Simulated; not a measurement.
# Calculated records

### Localised basis functions on Al-Cu cluster of 39 atoms, built as a decahedron and then minimised (random alloy)

The cell holds 39 atoms: 15 Cu and 24 Al. Cell: a = 21.435 Å, b = 20.973 Å, c = 20.591 Å, α = 90.0°, β = 90.0°, γ = 90.0°. It derives from Al and Cu. decahedron of 39 atoms at a = 4.05 A, 12 A of vacuum, 15 atoms Cu at random; then minimised and run for 3 ps at 300 K (NVT) with a classical potential, last frame taken. Vacuum lies along a, b and c.

| Property | Result |
| --- | --- |
| method | Kohn-Sham DFT, PBE, PAW (set soft_2), plane waves (and 3 further levels or steps) |
| program | unnamed code |
| settings of one run | cutoff 420 eV, 1×1×1 k-mesh, cold occupations, smearing width 0.15 eV, threads 4, repeats 1×1×1, PAW set soft 2 |
| cost | 10 runs, 48 min in all on 4 threads of Arm Neoverse V2, shared host (the runs of this entry) |
| notes | The program’s warnings: xc potential rough in thin density. The name gives the shape as built, which the classical minimisation can have changed. The host structure and its lattice constant were typed by rule, without a check against the phase diagram. Beside vacuum, support functions can miss their usual error bounds without a warning. The main run has no spin polarisation, so any moments at edges, vacancies or dangling bonds can’t form in it. The electron count is odd and the run has no spin polarisation, so levels at the top are partly filled by construction. |
| free energy per atom | -2878.2613 eV/atom |
| r.m.s. force component | 0.4723 eV/Å |
| wall time of the 10 DFT runs | 48 min |

Against plane waves at 420 eV, the forces differ by 0.68 meV/Å (0.14 %) with support functions medium. At 39 atoms the fastest of the runs at a preset level, support functions low, takes roughly 2.6 times the time of plane waves (whose run also made extra analyses, so the like-for-like ratio is larger), in 20 SCF cycles against 14.

[Hosts, paths, dates, database ids (printed as entryN), source tags and the programs' standing remarks are cut or masked in the printed files.]
